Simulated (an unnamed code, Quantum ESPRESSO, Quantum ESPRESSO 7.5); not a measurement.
# Band edges of 1T-SrClI, 1 layer under strain

Aim: band edges, gap and stiffness of 1T-SrClI, 1 layer under biaxial strain.

Main program and level: Quantum ESPRESSO 7.5; plane-wave DFT, PBE, GBRV ultrasoft pseudopotentials (geometry by the unnamed code with PAW datasets; geometry under PBE).

## Step 1: Starting point

The cell holds 3 atoms: 1 I, 1 Sr and 1 Cl. Cell: a = 4.265 Å, b = 4.265 Å, c = 18.657 Å, α = 90.0°, β = 90.0°, γ = 120.0°. It derives from SrClI. Vacuum lies along c.

This sheet is a model structure: its symmetry is held, and its stability is not tested here.

## Step 2: Relaxation with the unnamed code

The geometry comes first, from a plane-wave PAW code, so that the later runs on this slab share one structure.

Input file input.yaml:

```yaml
crystal:
  lattice:
    - [4.265215, 0.0, 0.0]
    - [-2.1326075, 3.6937845426, 0.0]
    - [0.0, 0.0, 18.6574781035]
  atoms:
    - { symbol: I, position: [0.6666666667, 0.3333333333, 0.4019835885] }
    - { symbol: Sr, position: [0.0, 0.0, 0.5166864945] }
    - { symbol: Cl, position: [0.3333333333, 0.6666666667, 0.5980164115] }
kpoints:
  mp_grid: { grid: [6, 6, 1] }
hamiltonian:
  xc: pbe
scf:
  occupations: { method: fermi_dirac, width: 0.05 }
  convergence: { dr2_threshold: 1.0e-08 }
efield:
  axis: 3
  dipole_correction: true
  ramp_position: 0.97
  ramp_width: 0.04
relax:
  f_tol: 0.01
  cell: { fix: [c, alpha, beta] }
output:
  write_potential: true
  write_density: true
  volumetric_format: npy
```

Run with:

```
$ dft run input.yaml --threads 2 --pin off --max-ram 4096MiB --backend cpu --events-out ev --progress --plain --runs-dir out
```

Numbers of over 12 decimals in the logs are rounded to 6 here.

Log:

```text
Warning: relax.cell: scf.convergence.dr2_threshold = 1e-8 eV is looser than the 3e-10 eV advised for a relaxation that steers and ends on the stress (1e-10 eV for each atom of the cell: 3). What an SCF threshold leaves in a stress goes as its square root, and in the free energy as the threshold itself, and one threshold admits the most on a small cell: [figures from the program's tests cut] Set scf.convergence.dr2_threshold to 3e-10 eV or tighter. The threshold is an SCF's pass mark: one that does not reach it within its budget of iterations ends unconverged, or closes short of it on a stop that the run arms, and scf.convergence.dr2_threshold's page says what that costs each kind of run
Engine: dft, aarch64-unknown-linux-gnu
Pseudopotentials: kind: paw
Pseudopotential: I, paw, valence charge 17, recommended cutoff 420 eV (normal), I.paw
Pseudopotential: Sr, paw, valence charge 10, recommended cutoff 420 eV (normal), Sr.paw
Pseudopotential: Cl, paw, valence charge 7, recommended cutoff 420 eV (normal), Cl.paw
Functional definition: PBE
  parameter kappa = 0.804
  parameter beta = 0.066725
  exchange = pbe_x(kappa = kappa, mu = beta*pi^2/3)
  correlation = pbe_c(beta = beta)
Crystal: 3 atoms, lattice volume = 293.945 Å³
Basis set: ecut = 420 eV, 5745 PW (Γ), exchange–correlation on 60×60×250 points (8 copies of the dense FFT grid, shifted against one another)
Bands: 21, of which v1, the nominal top of the filled ones, is band 17 counted from 1 (16 counted from 0)
Symmetry: 6 space group operations
Space group: P3m1 (ITA 156), of the structure as read, at distance tolerance 6.6e-5 Å
k-points: 7 of 36 (time reversal used)
Non-local potential: I, projectors of the file, l = 0: 2, l = 1: 2, l = 2: 2, l = 3: 2
Non-local potential: Sr, projectors of the file, l = 0: 3, l = 1: 2, l = 2: 2
Non-local potential: Cl, projectors of the file, l = 0: 2, l = 1: 2, l = 2: 2
PAW form: soft (Blöchl's): semilocal exchange-correlation on the pseudo side does not see the compensation charge
PAW one-centre angular grid: I, 590 points (default); XC on 64 Gauss nodes
PAW one-centre angular grid: Sr, 110 points (default); XC on 64 Gauss nodes
PAW one-centre angular grid: Cl, 110 points (default); XC on 64 Gauss nodes
Initial density: superposition of atomic densities (neutral atoms: chi_scale 0, normalization atom), corrected by the library's trained network
Initial wavefunctions: pseudopotential atomic-orbital guess
Functional: x = pbe(κ = 0.804, μ = 0.219515), c = pbe(β = 0.066725)
SCF iter   1: F=—  HF=-12142.677977 eV  |F-HF|=—  |Δ(HF+E_count)|=         —  Δρ=5.21e-4  dr2=4.71e-3  ethr=1.77e-3  p=0.037 e·Å  D=2.28e-2 V/Å  ΔV_dip=-0.42 eV  dr2_dipole=3.82e-4  V_vac-E_F(+/−)=4.21/4.64 eV  ⟨swp⟩=14.4  Hψ=1285  notcnv=0
efield: sawtooth ramp at fractional position 0.9700 (set: `efield.ramp_position`, or a place that a band, a saddle search or an elastic batch's reference lends), width 0.0400; the density the first Hamiltonian is built on has a dipole p = 0.037 e·Å; the dipole correction subtracts the counter field D = 2.28e-2 V/Å, which shifts the + side's vacuum level by -0.42 eV against the − side's; the planar-averaged density in the ramp window peaks in size at 9.8e-6 e/Å³
preconditioner: auto → Resta (q_TF=auto, 1.904 Å⁻¹)  ε∞=1.6  [insulator: Δε(μ)=3.549 eV  Ē_g=12.977 eV  σ=0.050 eV  W_gap=1.00  n_scr=40 (ndim 8)  ℏωp=10.2 eV  f_vac=0.627  D(μ)=0.00/eV (n_scr^D=0)  ε∞_Penn≈1.6  vacuum switching on, ρ_ref=1.2e-2 e/Å³]
SCF iter   2: F=—  HF=-12142.680971 eV  |F-HF|=—  |Δ(HF+E_count)|=   2.99e-3  Δρ=5.59e-4  dr2=4.04e-3  ethr=1.39e-5  p=0.047 e·Å  D=2.89e-2 V/Å  ΔV_dip=-0.54 eV  dr2_dipole=2.88e-4  V_vac-E_F(+/−)=4.24/4.78 eV  ⟨swp⟩=3.3  Hψ=387  notcnv=0
SCF iter   3: F=—  HF=-12142.680213 eV  |F-HF|=—  |Δ(HF+E_count)|=   7.57e-4  Δρ=2.64e-4  dr2=4.88e-4  ethr=1.19e-5  p=0.041 e·Å  D=2.55e-2 V/Å  ΔV_dip=-0.47 eV  dr2_dipole=6.69e-9  V_vac-E_F(+/−)=4.26/4.73 eV  ⟨swp⟩=2.0  Hψ=166  notcnv=0
SCF iter   4: F=—  HF=-12142.680448 eV  |F-HF|=—  |Δ(HF+E_count)|=   2.34e-4  Δρ=1.52e-4  dr2=1.56e-4  ethr=1.44e-6  p=0.043 e·Å  D=2.64e-2 V/Å  ΔV_dip=-0.49 eV  dr2_dipole=6.95e-6  V_vac-E_F(+/−)=4.25/4.74 eV  ⟨swp⟩=2.1  Hψ=214  notcnv=0
SCF iter   5: F=—  HF=-12142.680523 eV  |F-HF|=—  |Δ(HF+E_count)|=   7.51e-5  Δρ=9.23e-5  dr2=8.67e-5  ethr=4.58e-7  p=0.041 e·Å  D=2.53e-2 V/Å  ΔV_dip=-0.47 eV  dr2_dipole=8.56e-7  V_vac-E_F(+/−)=4.28/4.75 eV  ⟨swp⟩=2.0  Hψ=191  notcnv=0
SCF iter   6: F=—  HF=-12142.680504 eV  |F-HF|=—  |Δ(HF+E_count)|=   1.83e-5  Δρ=1.45e-5  dr2=9.41e-7  ethr=2.55e-7  p=0.041 e·Å  D=2.53e-2 V/Å  ΔV_dip=-0.47 eV  dr2_dipole=2.37e-8  V_vac-E_F(+/−)=4.28/4.76 eV  ⟨swp⟩=2.0  Hψ=189  notcnv=0
SCF iter   7: F=—  HF=-12142.680283 eV  |F-HF|=—  |Δ(HF+E_count)|=   2.21e-4  Δρ=4.93e-6  dr2=9.56e-8  ethr=2.77e-9  p=0.041 e·Å  D=2.52e-2 V/Å  ΔV_dip=-0.47 eV  dr2_dipole=5.06e-11  V_vac-E_F(+/−)=4.29/4.76 eV  ⟨swp⟩=2.0  Hψ=228  notcnv=0
SCF iter   8: F=-12142.680284 eV  HF=-12142.680284 eV  |F-HF|=3.65e-9  |Δ(HF+E_count)|=   1.50e-7  Δρ=7.60e-7  dr2=2.49e-9  ethr=2.94e-11  p=0.041 e·Å  D=2.52e-2 V/Å  ΔV_dip=-0.47 eV  dr2_dipole=1.15e-10  V_vac-E_F(+/−)=4.29/4.76 eV  ⟨swp⟩=8.1  Hψ=1186  notcnv=0
SCF 1 converged in 8 iterations: F = -12142.680284 eV  dr2 = 2.49e-9
  greatest PAW one-centre occupation: 0.999 electrons in one spin orbital (limit 2), on the I atom at site 0 (counted from 0), in its partial waves of l = 2
relax step   1: F+E_penalty+E_count = -12142.68028361 eV  Δ(F+E_penalty+E_count) = +0.000e0 eV  max|allowed force component| = 2.550e-1 eV/Å  Δτ_max = 0.0000 Å  P = +0.562 GPa  Ω = 293.945 Å³  fix = [c, alpha, beta]  reactions: c -0.383 GPa  (8 SCF iters, accepted)
Crystal: 3 atoms, lattice volume = 319.024 Å³
Basis set: ecut = 420 eV, 6261 PW (Γ), exchange–correlation on 60×60×250 points (8 copies of the dense FFT grid, shifted against one another)
Initial density: handed on by an earlier stage of this run
Initial wavefunctions: those handed on with the density
iter 1 solved again at ethr=1.15e-4 eV; its pass at ethr=3.10e-3 eV (dr2=3.91e-2 eV) is discarded
SCF iter   1: F=—  HF=-12142.827937 eV  |F-HF|=—  |Δ(HF+E_count)|=         —  Δρ=2.89e-3  dr2=3.96e-2  ethr=1.15e-4  p=0.044 e·Å  D=2.52e-2 V/Å  ΔV_dip=-0.47 eV  dr2_dipole=2.57e-5  V_vac-E_F(+/−)=4.18/4.65 eV  ⟨swp⟩=1.7  Hψ=1259  notcnv=0
[...]
SCF 3 converged in 8 iterations: F = -12142.854509 eV  dr2 = 4.74e-10
relax step   3: F+E_penalty+E_count = -12142.85450876 eV  Δ(F+E_penalty+E_count) = -3.413e-2 eV  max|allowed force component| = 1.936e-1 eV/Å  Δτ_max = 0.0444 Å  P = -0.004 GPa  Ω = 339.925 Å³  energy of the carried Pulay correction = -7.024e-4 eV  fix = [c, alpha, beta]  reactions: c -0.042 GPa  (8 SCF iters, accepted)
[...]
relax step   4: F+E_penalty+E_count = -12142.85743041 eV  Δ(F+E_penalty+E_count) = -2.922e-3 eV  max|allowed force component| = 1.295e-1 eV/Å  Δτ_max = 0.0622 Å  P = -0.027 GPa  Ω = 345.743 Å³  energy of the carried Pulay correction = -7.841e-4 eV  fix = [c, alpha, beta]  reactions: c -0.014 GPa  (7 SCF iters, accepted)
[...]
relax step   5: F+E_penalty+E_count = -12142.85935288 eV  Δ(F+E_penalty+E_count) = -1.922e-3 eV  max|allowed force component| = 6.454e-3 eV/Å  Δτ_max = 0.0206 Å  P = -0.005 GPa  Ω = 343.480 Å³  energy of the carried Pulay correction = -7.525e-4 eV  fix = [c, alpha, beta]  reactions: c -0.006 GPa  (7 SCF iters, accepted)
Basis set: ecut = 420 eV, 6705 PW (Γ), exchange–correlation on 64×64×250 points (8 copies of the dense FFT grid, shifted against one another)
Initial wavefunctions: pseudopotential atomic-orbital guess (no wavefunctions were taken with the density)
iter 1 solved again at ethr=3.24e-6 eV; its pass at ethr=3.10e-3 eV (dr2=1.10e-3 eV) is discarded
SCF iter   1: F=—  HF=-12142.832068 eV  |F-HF|=—  |Δ(HF+E_count)|=         —  Δρ=6.07e-4  dr2=4.97e-5  ethr=3.24e-6  p=0.073 e·Å  D=3.84e-2 V/Å  ΔV_dip=-0.72 eV  dr2_dipole=2.47e-6  V_vac-E_F(+/−)=4.07/4.79 eV  ⟨swp⟩=3.1  Hψ=1662  notcnv=0
efield: sawtooth ramp at fractional position 0.9700 (set: `efield.ramp_position`, or a place that a band, a saddle search or an elastic batch's reference lends), width 0.0400; the density the first Hamiltonian is built on has a dipole p = 0.073 e·Å; the dipole correction subtracts the counter field D = 3.84e-2 V/Å, which shifts the + side's vacuum level by -0.72 eV against the − side's; the planar-averaged density in the ramp window peaks in size at 4.0e-6 e/Å³
preconditioner: auto → Resta (q_TF=auto, 1.856 Å⁻¹)  ε∞=1.8  [insulator: Δε(μ)=4.348 eV  Ē_g=8.341 eV  σ=0.050 eV  W_gap=1.00  n_scr=40 (ndim 8)  ℏωp=7.5 eV  f_vac=0.654  D(μ)=0.00/eV (n_scr^D=0)  ε∞_Penn≈1.8  vacuum switching on, ρ_ref=5.0e-3 e/Å³]
SCF iter   2: F=—  HF=-12142.851387 eV  |F-HF|=—  |Δ(HF+E_count)|=   1.93e-2  Δρ=3.05e-4  dr2=1.22e-5  ethr=1.46e-7  p=0.074 e·Å  D=3.89e-2 V/Å  ΔV_dip=-0.73 eV  dr2_dipole=6.74e-7  V_vac-E_F(+/−)=4.07/4.79 eV  ⟨swp⟩=3.3  Hψ=272  notcnv=0
SCF iter   3: F=—  HF=-12142.858132 eV  |F-HF|=—  |Δ(HF+E_count)|=   6.74e-3  Δρ=1.39e-4  dr2=3.31e-6  ethr=3.57e-8  p=0.073 e·Å  D=3.86e-2 V/Å  ΔV_dip=-0.72 eV  dr2_dipole=3.74e-8  V_vac-E_F(+/−)=4.07/4.79 eV  ⟨swp⟩=3.1  Hψ=229  notcnv=0
SCF iter   4: F=—  HF=-12142.860361 eV  |F-HF|=—  |Δ(HF+E_count)|=   2.23e-3  Δρ=2.83e-5  dr2=6.38e-7  ethr=9.73e-9  p=0.073 e·Å  D=3.85e-2 V/Å  ΔV_dip=-0.72 eV  dr2_dipole=1.53e-7  V_vac-E_F(+/−)=4.07/4.79 eV  ⟨swp⟩=3.9  Hψ=304  notcnv=0
SCF iter   5: F=—  HF=-12142.860481 eV  |F-HF|=—  |Δ(HF+E_count)|=   1.20e-4  Δρ=3.67e-6  dr2=6.61e-8  ethr=1.88e-9  p=0.073 e·Å  D=3.84e-2 V/Å  ΔV_dip=-0.72 eV  dr2_dipole=5.33e-9  V_vac-E_F(+/−)=4.07/4.78 eV  ⟨swp⟩=3.0  Hψ=302  notcnv=0
SCF iter   6: F=-12142.860483 eV  HF=-12142.860483 eV  |F-HF|=1.04e-7  |Δ(HF+E_count)|=   1.88e-6  Δρ=9.48e-7  dr2=4.62e-9  ethr=2.94e-11  p=0.073 e·Å  D=3.84e-2 V/Å  ΔV_dip=-0.72 eV  dr2_dipole=6.22e-10  V_vac-E_F(+/−)=4.07/4.78 eV  ⟨swp⟩=11.4  Hψ=1265  notcnv=0
SCF 6 converged in 6 iterations: F = -12142.860483 eV  dr2 = 4.62e-9
relax step   6: F+E_penalty+E_count = -12142.86048299 eV  Δ(F+E_penalty+E_count) = -1.130e-3 eV  max|allowed force component| = 6.498e-3 eV/Å  Δτ_max = 0.0000 Å  P = -0.000 GPa  Ω = 343.480 Å³  fix = [c, alpha, beta]  reactions: c -0.005 GPa  stress off target by 2.29e-3 GPa on what of the cell is left free  SCF on the basis re-selected at this cell (its energy is not comparable with the rows above)  (6 SCF iters)
basis re-selected at this cell: Δ(F+E_penalty+E_count) = -1.130e-3 eV, ΔP = +0.005 GPa vs the last step (what re-selecting the basis moved, of the pressure what is left beyond the Pulay correction that the steps carried, after the strain that the cell walked since its last selection, with what the two solves' SCF thresholds leave and, on support functions, any second-order correction that the steps lacked; it is no measure of the basis error at this ecutwfc). The dense FFT grid was sized anew with the basis: this SCF ran on 32×32×125 points, the steps before it on 30×30×125, so part of this shift can come from that change (see relax.cell in the input reference). [rest of the remark cut]
WARN: The output density's exchange-correlation potential varies sharply where the density is thin. Do not read a vacuum level from v_tot or v_xc, or from such a field of the output density. On a cell that repeats whose density bears no net charge and no dipole along the vacuum's axis use v_es (v_loc + v_h of the components); under efield.dipole_correction with no amplitude use v_es + v_field, which holds any externa [...]
SCF converged after 6 iterations
Free energy (F): -12142.860483 eV
Harris-Foulkes:  -12142.860483 eV  (|F-HF|=1.04e-7)
Internal energy: -12142.860483 eV  (E = F + TS)
E sigma→0 (E₀):  -12142.860483 eV
Fermi energy:    -1.119761 eV
Dipole field:    D = 0.038361 V/Å  (p = 0.072816 e·Å, saw-weighted, corrected)
Work function:   Φ+ = 4.0679 eV   Φ− = 4.7836 eV
Levels:          The Fermi level and band energies are counted from a zero that moves with the ramp; work functions are not
--- Per-component energies (eV) ---
  E_band       = -768.660545
  E_kinetic    = 594.320178
  E_local      = -12749.244153  (includes V_loc(G=0)·N_el)
  E_nonlocal   = 140.062554
  E_hartree    = 6057.037284
  E_xc         = -408.706789
  E_vxc        = -412.815596  (∫ρ·V_xc dr)
  E_paw        = -8170.899617  (= ΣΔE_a)
  E_vpaw       = -455.314769  (= ΣTr[D̂ρ^β])
  E_aug_tail   = 0.000074  (compensation charges beyond the density's cutoff)
  E_efield     = 0.001397  (sawtooth field / dipole correction)
  E_vefield    = 0.256650  (∫n·V_field dr)
  E_ewald      = 2394.568588
  E_smearing   = -0.000000  (= −TS)
  E_closure    = 0.000000  (closes the sum)
  Σ components = -12142.860483   (vs F -12142.860483, Δ=0.00e0)
--- Forces (eV/Å), atoms counted from 1 ---
  atom   1  I      0.00000000     0.00000000     0.00617425
  atom   2  Sr     0.00000000    -0.00000000    -0.00649856
  atom   3  Cl    -0.00000000    -0.00000000     0.00032260
  max |Σ_I F_I| component: 1.70e-6 eV/Å
--- Stress (GPa, compression-positive) ---
        0.002295       0.000000       0.000000
        0.000000       0.002295      -0.000000
       -0.000000      -0.000000      -0.005352
  P = ⅓ Tr σ = -0.0003 GPa (-0.003 kbar)
--- Band table (eV; the first three rows and the last of 7) ---
  k-point 0: bands = [... 13 lower, -5.4940, -3.9366, -3.3265, -3.3265, 1.0410, 2.0086, 2.0086, 2.1337]
  k-point 1: bands = [... 13 lower, -5.4755, -3.9068, -3.6836, -3.4216, 1.4175, 1.7674, 2.3033, 2.4835]
  k-point 2: bands = [... 13 lower, -5.3578, -4.2835, -3.8130, -3.5882, 1.3166, 2.2942, 2.7321, 2.9519]
  k-point 6: bands = [... 13 lower, -5.2680, -4.2407, -4.1551, -3.8724, 1.9845, 2.2217, 2.7001, 3.4335]
--- Relaxed structure (5 steps of the walk, 5 accepted, 1 SCFs on fresh bases) ---
  F+E_penalty+E_count = -12142.86048299 eV   max|allowed force component| = 6.498e-3 eV/Å   (the final SCF, on the basis selected at the relaxed cell)
  cell:  # Å, volume = 343.4802 Å³
    - [4.610617, 0, 0]
    - [-2.305309, 3.992912, 0]
    - [0, 0, 18.6574781035]
  atoms:
    - { symbol: I, position: [0.666667, 0.333333, 0.413820] }
    - { symbol: Sr, position: [0, 0, 0.516768] }
    - { symbol: Cl, position: [0.333333, 0.666667, 0.586099] }
```

The job ended after 26 s (2 threads of Arm Neoverse N1, shared host; peak memory 0.5 GiB; 50 s of CPU time).

The steps of the relaxation:

```tsv
step	energy less that of the first step (eV)	largest force component (eV/Å)	pressure (GPa)	volume (Å³)
1	0.0000	0.2550	0.56	293.94
2	-0.1401	0.0836	0.45	319.02
3	-0.1742	0.1936	0.00	339.92
4	-0.1771	0.1295	-0.03	345.74
5	-0.1791	0.0065	-0.01	343.48
6*	-0.1802	0.0065	0.00	343.48
```

Relaxation steps marked * repeat the geometry before them on a plane-wave basis chosen anew for their cell, so energy and pressure can jump there.

```tsv
cell as run	before	after	change
a (Å)	4.265	4.611	+8.1 %
b (Å)	4.265	4.611	+8.1 %
```

The atoms that moved most (Å, along periodic axes as changes of fractional coordinates times the final cell, across vacuum about the mean position):

```tsv
atom	dx	dy	dz	length
Cl3	0.000	0.000	-0.222	0.222
I1	0.000	0.000	0.221	0.221
```

The relaxed structure:

```
I Sr Cl
1.0
     4.61062    0.00000    0.00000
    -2.30531    3.99291    0.00000
     0.00000    0.00000   18.65748
I Sr Cl
1 1 1
Direct
  0.66667 0.33333 0.41382
  0.00000 0.00000 0.51677
  0.33333 0.66667 0.58610
```

This step gave:

```
free energy                                                      : -12142.8605 eV
Fermi energy                                                     : -1.120 eV
gap by band count                                                : 4.367 eV
symmetry operations                                              : 6
dipole along the normal                                          : 0.07282 e·Å
vacuum level at the upper face over a Fermi level inside the gap : 4.068 eV
vacuum level at the lower face over a Fermi level inside the gap : 4.784 eV
```

[end of part 1 of 2]

[Logs are printed without paths, hosts, clocks, repeated set-up lines and the standing remarks that a program may print on its own settings, such as how far it seeks lower states.]

[Hosts, paths, dates, database ids (printed as entryN), source tags and the programs' standing remarks are cut or masked in the printed files.]

[Maps of the electrostatic potential energy from the unnamed code leave out the sawtooth potential of an applied field or a dipole correction, so their vacuum need not be flat; planar profiles and work functions include it.]
